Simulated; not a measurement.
## 2H-MoSSe monolayer: dipole of the cell against applied field, fitted and tested on a withheld row

System: 2H-MoSSe monolayer, 1 Se, 1 Mo and 1 S in the cell. Cell as run: a = 3.217, b = 3.217, c = 21.243 Å, angles 90.0, 90.0, 120.0°, 3 atoms. From the study “2H-MoSSe monolayer in a perpendicular field”.

Method: plane-wave DFT, PBE-D3(BJ), built-in PAW; response to a field along the normal, atoms held. Semilocal functionals give gaps that are too small, and excitons are not included. The field series itself is without spin-orbit coupling.

The table, with one value held back:

```csv
applied field (V/Å),dipole of the cell (e·Å)
-0.3,-0.1176
-0.1,-0.0645
0,?
0.1,-0.0115
0.5,0.0950
```

Q: What dipole of the cell should the row at applied field = 0 V/Å hold? Fit a suitable law to the other rows.

**Law.** In a weak field the induced dipole is proportional to the field, so the points should lie on a straight line whose intercept is the permanent dipole. In symbols, p = c0 + c1 F, with dipole of the cell in e·Å.

**Fit.** Least squares on 4 rows: the means are 0.05 for F and -0.02465 for the value; the sums about the means are Sxx = 0.35 and Sxy = 0.09301. So c1 = Sxy/Sxx = 0.265743 and c0 = -0.02465 − c1 × 0.05 = -0.037937.

| applied field (V/Å) | computed | fit | computed − fit |
| --- | --- | --- | --- |
| -0.3 | -0.1176 | -0.11766 | 0.00006 |
| -0.1 | -0.0645 | -0.06451 | 0.00001 |
| 0.1 | -0.0115 | -0.01136 | -0.00014 |
| 0.5 | 0.0950 | 0.09493 | 0.00007 |

The slope, 0.266 e Å²/V, is the response of the cell; times 14.40 eV Å it is a polarisability volume α of 3.83 Å³. Over the cell's area of 8.963 Å², 4πα/A = 5.36 Å, which in a slab model is d (1 − 1/ε).

**Prediction.** At applied field = 0 V/Å the law predicts -0.03794 e·Å. The computed value is -0.0380 e·Å, within one unit of its last digit of the prediction. The row lies between fitted rows, so this is an interpolation. The miss is of the size of the rounding of the printed values.

Measured cost of this study's runs, whether or not they are used above (PBE-D3(BJ), MoSeS, 3 atoms, k-mesh 18×18×1, cutoff 420 eV), all on 2 threads of Intel Xeon 6975P-C (Granite Rapids), shared host:

| run | runs | wall time |
| --- | --- | --- |
| SCF, bands and DOS | 2 | 17 s each |
| SCF and bands | 3 | 8.1 to 8.8 s each |

[Logs are printed without paths, hosts, clocks, repeated set-up lines and the standing remarks that a program may print on its own settings, such as how far it seeks lower states.]

[Hosts, paths, dates, database ids (printed as entryN), source tags and the programs' standing remarks are cut or masked in the printed files.]

[Maps of the electrostatic potential energy from the program leave out the sawtooth potential of an applied field or a dipole correction, so their vacuum need not be flat; planar profiles and work functions include it.]
